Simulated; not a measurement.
# The 1T-IrSe2 bilayer (AA) between two gates, part 3 of 3

How do the bands of the 1T-IrSe2 bilayer (AA) follow a displacement field between two gates?

Plane-wave DFT, PBE-D3(BJ), built-in PAW (the session's first sound run).

So far. Step 7 (Gated layer, displacement field 3.62 V/nm): There is no gap.

## Step 8: Gated layer, displacement field -1.81 V/nm

input.yaml

```yaml
crystal:
  lattice:
    - [3.6674949436, 0.0, 0.0]
    - [-1.8337474718, 3.1761437894, 0.0]
    - [0.0, 0.0, 46.3058884917]
  atoms:
    - { symbol: Se, position: [0.6666666667, 0.3333333333, 0.4178734202] }
    - { symbol: Ir, position: [0.0, 0.0, 0.4461248378] }
    - { symbol: Se, position: [0.3333333333, 0.6666666667, 0.4747979587] }
    - { symbol: Se, position: [0.6666666667, 0.3333333333, 0.5252020413] }
    - { symbol: Ir, position: [0.0, 0.0, 0.5538751622] }
    - { symbol: Se, position: [0.3333333333, 0.6666666667, 0.5821265798] }
  periodic: [true, true, false]
  symmetry: { detect: true }
kpoints:
  mp_grid: { grid: [24, 24, 1] }
  band_path:
    path: [[0, 0, 0], [0.5, 0, 0], [0.33333333, 0.33333333, 0], [0, 0, 0]]
    npoints: 16
hamiltonian:
  xc: pbe
  dispersion: d3bj
scf:
  occupations: { method: fermi_dirac, width: 0.02585 }
  convergence: { dr2_threshold: 1.0e-10 }
output:
  forces: true
  eigenvalues: true
  dos: { projected: true, e_range: [-3, 3], de: 0.01 }
  write_potential: true
  write_density: true
  volumetric_format: npy
  elf: true
external_charges:
  - { charge: 0, barrier: 10, axis: 3, height: 31.456, sigma: 0.25 }
  - { charge: 0.011648, axis: 3, height: 32.956, sigma: 0.5 }
  - { charge: 0, barrier: 10, axis: 3, height: 14.85, sigma: 0.25 }
  - { charge: -0.011648, axis: 3, height: 13.35, sigma: 0.5 }
```

Command:

```sh
$ dft run input.yaml --threads 4 --pin off --max-ram 12288MiB --backend cpu --events-out ev --progress --plain --runs-dir out
```

Numbers of over 12 decimals in the logs are rounded to 6 here.

Log:

```text
[...]
Crystal: 6 atoms, lattice volume = 539.394 Å³
Basis set: ecut = 420 eV, 10487 PW (Γ), exchange–correlation on 50×50×640 points (8 copies of the dense FFT grid, shifted against one another)
Bands: 59, of which v1, the nominal top of the filled ones, is band 49 counted from 1 (48 counted from 0)
Symmetry: 6 space group operations
k-points: 61 of 576 (time reversal used)
[...]
--- Band table (eV; the first three rows and the last of 61) ---
  k-point 0: bands = [... 45 lower, -5.7750, -5.7750, -5.4137, -5.4137, -4.8238, -2.1605, -2.1605, -1.5496, ... 6 higher]
  k-point 1: bands = [... 45 lower, -5.7384, -5.7025, -5.3868, -5.3414, -4.6875, -2.3177, -2.2022, -1.7134, ... 6 higher]
  k-point 2: bands = [... 45 lower, -5.6506, -5.6390, -5.3184, -5.2357, -4.4524, -2.6243, -2.3099, -2.0963, ... 6 higher]
  k-point 60: bands = [... 45 lower, -6.8817, -5.7793, -5.7752, -5.4101, -5.4045, -3.2812, -3.2727, -2.2500, ... 6 higher]
[key lines of the parts left out:]
SCF converged after 13 iterations
Free energy (F): -45750.483259 eV
Fermi energy:    -5.225595 eV
```

Run time: 2 min. Hardware: 4 threads of Arm Neoverse V1, shared host; peak memory 2 GiB; 7.9 min of CPU time.

There is no gap.

## Step 9: The series together

This step: plane-wave DFT, PBE-D3(BJ), built-in PAW; response to a displacement field between two gates.

The potential behind each gate is read from every run and counted from the uncharged case.

Numbers from this step:

- electrostatic distance between the gates: 9.640 Å
- geometric distance between the gates: 19.61 Å

Electron's potential behind the upper gate less behind the lower, less the value without field. Step of the electron's potential energy between the gates against displacement field D/eps0:

```csv
displacement field D/eps0 (V/nm),step of the electron's potential energy between the gates (eV)
-1.81,-1.74
0.00,0
0.90,0.872
1.81,1.74
2.71,2.62
3.62,3.49
```

By hand: 3.62 V/nm over the 19.61 Å between the sheets would give 7.10 V in vacuum; the run has 3.49 V, as over 9.64 Å.

## Step 10: The same run with other settings

This step: plane-wave DFT, PBE-D3(BJ), built-in PAW, but for the change named below.

A run with a changed input: it repeats the earlier run at 0.905 V/nm with crystal.symmetry from detect: true to detect: false and hamiltonian.xc from pbe to r2scan.

input.yaml, as its differences from that of step 8:

```diff
@@ -13,3 +13,3 @@
   periodic: [true, true, false]
-  symmetry: { detect: true }
+  symmetry: { detect: false }
 kpoints:
@@ -20,3 +20,3 @@
 hamiltonian:
-  xc: pbe
+  xc: r2scan
   dispersion: d3bj
@@ -28,3 +28,2 @@
   eigenvalues: true
-  dos: { projected: true, e_range: [-3, 3], de: 0.01 }
   write_potential: true
@@ -32,7 +31,6 @@
   volumetric_format: npy
-  elf: true
 external_charges:
   - { charge: 0, barrier: 10, axis: 3, height: 31.456, sigma: 0.25 }
-  - { charge: 0.011648, axis: 3, height: 32.956, sigma: 0.5 }
+  - { charge: -0.005824, axis: 3, height: 32.956, sigma: 0.5 }
   - { charge: 0, barrier: 10, axis: 3, height: 14.85, sigma: 0.25 }
-  - { charge: -0.011648, axis: 3, height: 13.35, sigma: 0.5 }
+  - { charge: 0.005824, axis: 3, height: 13.35, sigma: 0.5 }
```

Log:

```text
Warning: the engine holds no damping parameters fitted to this dispersion correction and functional, so the run takes those fitted to r2scan beside the three-body term, which d3bj leaves out (hamiltonian.dispersion, under Limitations)
[...]
Crystal: 6 atoms, lattice volume = 539.394 Å³
Basis set: ecut = 500 eV, 13837 PW (Γ), exchange–correlation on 108×108×1440 points (64 copies of the dense FFT grid, shifted against one another)
Bands: 59, of which v1, the nominal top of the filled ones, is band 49 counted from 1 (48 counted from 0)
Symmetry: 1 space group operations
k-points: 290 of 576 (time reversal used)
[...]
SCF iter   1: F=—  HF=-45812.621189 eV  |F-HF|=—  |Δ(HF+E_count)|=         —  Δρ=8.54e-3  dr2=1.12e1  dr2_τ=2.35e-1  ethr=1.77e-3  ⟨swp⟩=15.6  Hψ=115275  notcnv=0  defer=599
[...]
SCF iter  12: F=-45812.558686 eV  HF=-45812.558686 eV  |F-HF|=1.19e-9  |Δ(HF+E_count)|=  4.29e-10  Δρ=9.14e-8  dr2=4.74e-11  dr2_τ=3.47e-12  ethr=1.00e-12  ⟨swp⟩=25.9  Hψ=183012  notcnv=0
SCF 1 converged in 12 iterations: F = -45812.558686 eV  dr2 = 4.74e-11
  Residual-converged pass: ⟨swp⟩=1.0  Hψ=18281  notcnv=0  max |occ|·‖R‖ = 7.1e-9 eV (tolerance 1.0e-8 eV)  dr2=4.74e-11  dr2_τ=3.47e-12  dr2_onsite=2.78e-11  max |Δocc| = 3.4e-12
[...]
SCF converged after 12 iterations
Free energy (F): -45812.558686 eV
[...]
Internal energy: -45812.544519 eV  (E = F + TS)
E sigma→0 (E₀):  -45812.551603 eV
Entropy (-TS):   -0.014166 eV (-2.361 meV/atom)
Fermi energy:    -5.522182 eV
[...]
--- Forces (eV/Å), atoms and charges each counted from 1 ---
  atom   1  Se     0.00000000     0.00000000     0.14859345
  atom   2  Ir     0.00000001    -0.00000001    -0.05106056
  atom   3  Se    -0.00000000    -0.00000000    -0.25141628
  atom   4  Se     0.00000000    -0.00000001     0.23854346
  atom   5  Ir     0.00000001    -0.00000000     0.07901483
  atom   6  Se     0.00000000     0.00000000    -0.16359258
  external charge   1     0.00000000     0.00000000     0.00031095
  external charge   2     0.00000000     0.00000000    -0.00026347
  external charge   3     0.00000000     0.00000000    -0.00039223
  external charge   4     0.00000000     0.00000000     0.00026343
  max |Σ_I F_I| component, the external charges' with the atoms': 9.94e-7 eV/Å
--- Band table (eV; the first three rows and the last of 290) ---
  k-point 0: bands = [... 45 lower, -6.0921, -6.0921, -5.7136, -5.7136, -5.0109, -2.2313, -2.2313, -1.5991, ... 6 higher]
  k-point 1: bands = [... 45 lower, -6.0549, -5.9988, -5.6862, -5.6363, -4.8881, -2.3732, -2.2728, -1.7533, ... 6 higher]
  k-point 2: bands = [... 45 lower, -5.9662, -5.9263, -5.6169, -5.5242, -4.6726, -2.6588, -2.3800, -2.1233, ... 6 higher]
  k-point 289: bands = [... 45 lower, -6.9085, -6.9031, -6.7267, -6.6880, -6.5483, -2.6045, -2.5720, -1.8301, ... 6 higher]
```

The job ended after 14 min (4 threads; peak memory 7.4 GiB).

Numbers from this step:

```yaml
energy_at_zero_smearing: -45812.5516 eV
potential_beyond_the_upper_barrier_and_gate_less_the_barrier_from_the_fermi_level: 5.960 eV
```

Electronic bands along the path, in eV, zero at the Fermi level:

```csv
point,band 46,band 47,band 48,band 49,band 50,band 51,band 52,band 53
Γ,-0.57,-0.57,-0.19,-0.19,0.51,3.29,3.29,3.92
halfway,-0.59,-0.39,-0.06,-0.04,0.49,2.03,2.76,2.97
M,-1.39,-1.38,-1.20,-1.17,-1.03,2.92,2.95,3.69
halfway,-1.55,-1.01,-0.86,-0.53,-0.23,2.55,2.67,2.87
K,-1.74,-0.60,-0.59,-0.21,-0.21,2.21,2.22,3.25
halfway,-0.93,-0.40,-0.07,-0.04,0.47,2.31,2.44,2.55
Γ,-0.57,-0.57,-0.19,-0.19,0.51,3.29,3.29,3.92
```

Force by atom:

```csv
atom,x (eV/Å),y (eV/Å),z (eV/Å),size
Se1,0.000,0.000,0.149,0.149
Ir2,0.000,0.000,-0.051,0.051
Se3,0.000,0.000,-0.251,0.251
Se4,0.000,0.000,0.239,0.239
Ir5,0.000,0.000,0.079,0.079
Se6,0.000,0.000,-0.164,0.164
```

```csv
quantity,this run,earlier run,difference
"potential beyond the upper barrier and gate, less the barrier, from the Fermi level (eV)",5.960,5.660,0.30
```

It moves by +0.301 eV.

Of the bands kept, 3 cross the Fermi level on this path.

## Step 11: Varying the input: scf.algorithm = "density_mixing"

This step: plane-wave DFT, PBE-D3(BJ), built-in PAW.

Another changed input: it repeats the earlier run at 0.905 V/nm with scf.algorithm to density_mixing.

input.yaml, as its differences from that of step 10:

```diff
@@ -13,3 +13,3 @@
   periodic: [true, true, false]
-  symmetry: { detect: false }
+  symmetry: { detect: true }
 kpoints:
@@ -20,3 +20,3 @@
 hamiltonian:
-  xc: r2scan
+  xc: pbe
   dispersion: d3bj
@@ -25,2 +25,3 @@
   convergence: { dr2_threshold: 1.0e-10 }
+  algorithm: density_mixing
 output:
```

Log:

```text
[...]
Crystal: 6 atoms, lattice volume = 539.394 Å³
Basis set: ecut = 420 eV, 10487 PW (Γ), exchange–correlation on 50×50×640 points (8 copies of the dense FFT grid, shifted against one another)
Bands: 59, of which v1, the nominal top of the filled ones, is band 49 counted from 1 (48 counted from 0)
Symmetry: 6 space group operations
k-points: 61 of 576 (time reversal used)
[...]
SCF iter   1: F=—  HF=-45751.081466 eV  |F-HF|=—  |Δ(HF+E_count)|=         —  Δρ=2.24e-2  dr2=3.52e0  ethr=3.10e-3  ⟨swp⟩=16.2  Hψ=23200  notcnv=0  defer=45
[...]
SCF iter  13: F=-45750.490434 eV  HF=-45750.490434 eV  |F-HF|=8.22e-10  |Δ(HF+E_count)|=   1.11e-9  Δρ=5.35e-8  dr2=2.20e-11  ethr=1.00e-12  ⟨swp⟩=27.5  Hψ=34256  notcnv=0
SCF 1 converged in 13 iterations: F = -45750.490434 eV  dr2 = 2.20e-11
[...]
SCF converged after 13 iterations
Free energy (F): -45750.490434 eV
[...]
Internal energy: -45750.475252 eV  (E = F + TS)
E sigma→0 (E₀):  -45750.482843 eV
Entropy (-TS):   -0.015182 eV (-2.530 meV/atom)
Fermi energy:    -5.223665 eV
[...]
--- Forces (eV/Å), atoms and charges each counted from 1 ---
  atom   1  Se     0.00000000     0.00000000     0.03690927
  atom   2  Ir    -0.00000000    -0.00000000    -0.03990931
  atom   3  Se    -0.00000000    -0.00000000     0.00763165
  atom   4  Se     0.00000000     0.00000000    -0.01996606
  atom   5  Ir     0.00000000     0.00000000     0.06480626
  atom   6  Se    -0.00000000    -0.00000000    -0.04935473
  external charge   1     0.00000000     0.00000000     0.00043651
  external charge   2     0.00000000     0.00000000    -0.00026348
  external charge   3     0.00000000     0.00000000    -0.00055373
  external charge   4     0.00000000     0.00000000     0.00026343
  max |Σ_I F_I| component, the external charges' with the atoms': 1.80e-7 eV/Å
--- Band table (eV; the first three rows and the last of 61) ---
  k-point 0: bands = [... 45 lower, -5.7730, -5.7730, -5.4118, -5.4118, -4.8218, -2.1586, -2.1586, -1.5477, ... 6 higher]
  k-point 1: bands = [... 45 lower, -5.7364, -5.7007, -5.3849, -5.3396, -4.6856, -2.3157, -2.2003, -1.7115, ... 6 higher]
  k-point 2: bands = [... 45 lower, -5.6487, -5.6369, -5.3165, -5.2340, -4.4505, -2.6223, -2.3080, -2.0944, ... 6 higher]
  k-point 60: bands = [... 45 lower, -6.8799, -5.7764, -5.7743, -5.4068, -5.4040, -3.2771, -3.2729, -2.2469, ... 6 higher]
```

Elapsed: 2.1 min, on 4 threads; peak memory 1.8 GiB; 8.1 min of CPU time.

This step gave:

* energy at zero smearing: -45750.4828 eV
* potential beyond the upper barrier and gate, less the barrier, from the Fermi level: 5.660 eV

The electronic bands at the labelled points (eV, zero at the Fermi level):

```csv
point,band 46,band 47,band 48,band 49,band 50,band 51,band 52,band 53
Γ,-0.55,-0.55,-0.19,-0.19,0.40,3.07,3.07,3.68
halfway,-0.58,-0.36,-0.06,-0.03,0.44,1.75,2.54,2.71
M,-1.30,-1.29,-1.15,-1.10,-1.03,2.67,2.69,3.39
halfway,-1.49,-0.95,-0.80,-0.50,-0.23,2.28,2.40,2.61
K,-1.66,-0.55,-0.55,-0.18,-0.18,1.95,1.95,2.98
halfway,-0.92,-0.37,-0.06,-0.04,0.43,2.04,2.17,2.28
Γ,-0.55,-0.55,-0.19,-0.19,0.40,3.07,3.07,3.68
```

Force by atom:

```csv
atom,x (eV/Å),y (eV/Å),z (eV/Å),size
Se1,0.0000,0.0000,0.0369,0.0369
Ir2,0.0000,0.0000,-0.0399,0.0399
Se3,0.0000,0.0000,0.0076,0.0076
Se4,0.0000,0.0000,-0.0200,0.0200
Ir5,0.0000,0.0000,0.0648,0.0648
Se6,0.0000,0.0000,-0.0494,0.0494
```

```csv
quantity,this run,earlier run,difference
"potential beyond the upper barrier and gate, less the barrier, from the Fermi level (eV)",5.660,5.660,0
```

Nothing in the table moves by 0.01 in its unit.

## Step 12: What came out

| Quantity | Value |
| --- | --- |
| gap with uncharged gates | none |
| electrostatic distance between the gates | 9.64 Å |
| geometric distance between the gates | 19.6 Å |
| gap at 3.62 V/nm | none |

What this shows: The stack has no gap, with or without a field of 3.6 V/nm. The layers screen the field: the voltage is that of a vacuum gap 10.0 Å narrower than the real distance. The gates are charged sheets behind model barriers, not atoms. Gaps are the smaller of those on the path and on the mesh; band edges between these points would make them smaller still. The first relaxation ran with spin and lost its moment, and the later runs have none; other magnetic states were not tried. Spin-orbit coupling is left out, which matters for the bands of elements this heavy. After relaxation neighbouring layers come as close as 2.3 Å along the normal, so they are bonded in part and no longer a van der Waals stack.

[Logs are printed without paths, hosts, clocks, repeated set-up lines and the standing remarks that a program may print on its own settings, such as how far it seeks lower states.]

[Hosts, paths, dates, database ids (printed as entryN), source tags and the programs' standing remarks are cut or masked in the printed files.]

[Maps of the electrostatic potential energy from the program leave out the sawtooth potential of an applied field or a dipole correction, so their vacuum need not be flat; planar profiles and work functions include it.]
